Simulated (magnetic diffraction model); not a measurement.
# Solving a magnetic structure from powder neutron data: YbAgPt

Space group P-6m2 (no. 187), a = 4.5250 Å, c = 10.3760 Å.

| site | atom | x | y | z |
| --- | --- | --- | --- | --- |
| 2i | Pt | 2/3 | 1/3 | 0.8480 |
| 1d | Pt | 1/3 | 2/3 | 1/2 |
| 1a | Yb | 0 | 0 | 0 |
| 2g | Yb | 0 | 0 | 0.6646 |
| 1f | Ag | 2/3 | 1/3 | 1/2 |
| 2h | Ag | 1/3 | 2/3 | 0.8145 |

This is a made-up structure (elements placed in a structure type, unrelaxed), so the numbers test the method and describe no known phase.

Only Yb is taken to order (form factors of Yb3+); orders and moment sizes are assumed, and not adapted to the symmetry. Radiation: neutrons of λ = 2.36 Å, 1.5° to 70°; isotropic B of 0.14 Å² (Pt), 0.14 Å² (Yb) and 0.14 Å² (Ag). Simulated constant-wavelength pattern: nuclear and magnetic terms add, the magnetic one as |2.695 fm × Σ f S⊥ exp(2πi Q·r) exp(−B s²)|², summed over all Q at one angle with the factor 1/(sin²θ cos θ). For a modulated order the moment at position r is S exp(−2πi k·r) + c.c., with S = m/2 for a sine wave of amplitude m and S = m(u + iv)/2 for moments turning in a plane, u and v being orthogonal unit vectors in it; the phase factor of the sum at Q = H + k is then exp(2πi H·r). Free-ion form factors, Sears's scattering lengths of 1992, no absorption; a label names one of the reflections at its angle. The strongest nuclear line in the range is 100, and lines under 0.2 are left out.

Above the ordering temperature:

```
2θ (°)    index      I
 35.05  (1 0 0)    6.2
 37.55  (1 0 1)    4.0
 39.90  (0 0 3)    0.5
 54.14  (1 0 3)  100.0
 62.87  (1 1 0)   77.6
 66.12  (1 0 4)    5.0
```

Below it (cell unchanged):

```tsv
2θ (°)	I
20.02	0.8
23.98	6.0
33.27	3.6
35.05	6.2
37.55	4.0
39.90	0.5
42.92	1.5
45.03	0.6
49.10	1.3
54.14	100.0
54.77	0.2
56.56	1.7
58.28	1.5
58.30	0.3
61.74	1.5
62.87	77.6
66.12	5.0
69.86	0.9
69.88	0.3
```

**Question.** Find the propagation vector, then choose among these models:
A. moments turning in the plane of [100] and [010], 2.3 μB on Yb; signs + at (0, 0, 0), − at (0, 0, 0.6646), − at (0, 0, 0.3354)
B. moments turning in the plane of [001] and [100], 2.3 μB on Yb; signs + at (0, 0, 0), − at (0, 0, 0.6646), − at (0, 0, 0.3354)
C. a sine wave with moments along [100] (amplitudes given), 2.3 μB on Yb; signs + at (0, 0, 0), − at (0, 0, 0.6646), − at (0, 0, 0.3354)
D. moments turning in the plane of [010] and [001], 2.3 μB on Yb; signs + at (0, 0, 0), − at (0, 0, 0.6646), − at (0, 0, 0.3354)

The new lines index as (1/3 1/3 0) at 20.02°, (1/3 1/3 1) at 23.98°, (1/3 1/3 2) at 33.27° and (2/3 2/3 1) at 42.92°, that is as H ± k with k = (1/3 1/3 0). Satellites come in pairs about each point of the reciprocal lattice.

Magnetic intensity, observed (below minus above) and for each model:

| 2θ (°) | index | observed | A | B | C | D |
| --- | --- | --- | --- | --- | --- | --- |
| 20.02 | (1/3 1/3 0) | 0.8 | 0.8 | 1.2 | 0.4 | 1.2 |
| 23.98 | (1/3 1/3 1) | 6.0 | 6.0 | 6.2 | 3.0 | 6.2 |
| 33.27 | (1/3 1/3 2) | 3.6 | 3.6 | 2.6 | 1.8 | 2.6 |
| 42.92 | (2/3 2/3 1) | 1.5 | 1.5 | 2.0 | 0.8 | 2.0 |
| 49.10 | (2/3 2/3 2) | 1.3 | 1.3 | 1.3 | 0.6 | 1.3 |
| 56.56 | (4/3 1/3 1) | 1.7 | 1.7 | 2.3 | 0.8 | 2.3 |
| 58.28 | (1/3 1/3 4) | 1.5 | 1.5 | 0.8 | 0.7 | 0.8 |
| 61.74 | (4/3 1/3 2) | 1.5 | 1.5 | 1.7 | 0.7 | 1.7 |

Model A matches.

The structure used: k = (1/3 1/3 0), moments turning in the plane of [100] and [010], 2.3 μB on Yb; signs + at (0, 0, 0), − at (0, 0, 0.6646), − at (0, 0, 0.3354).

[Logs are printed without paths, hosts, clocks, repeated set-up lines and the standing remarks that a program may print on its own settings, such as how far it seeks lower states.]
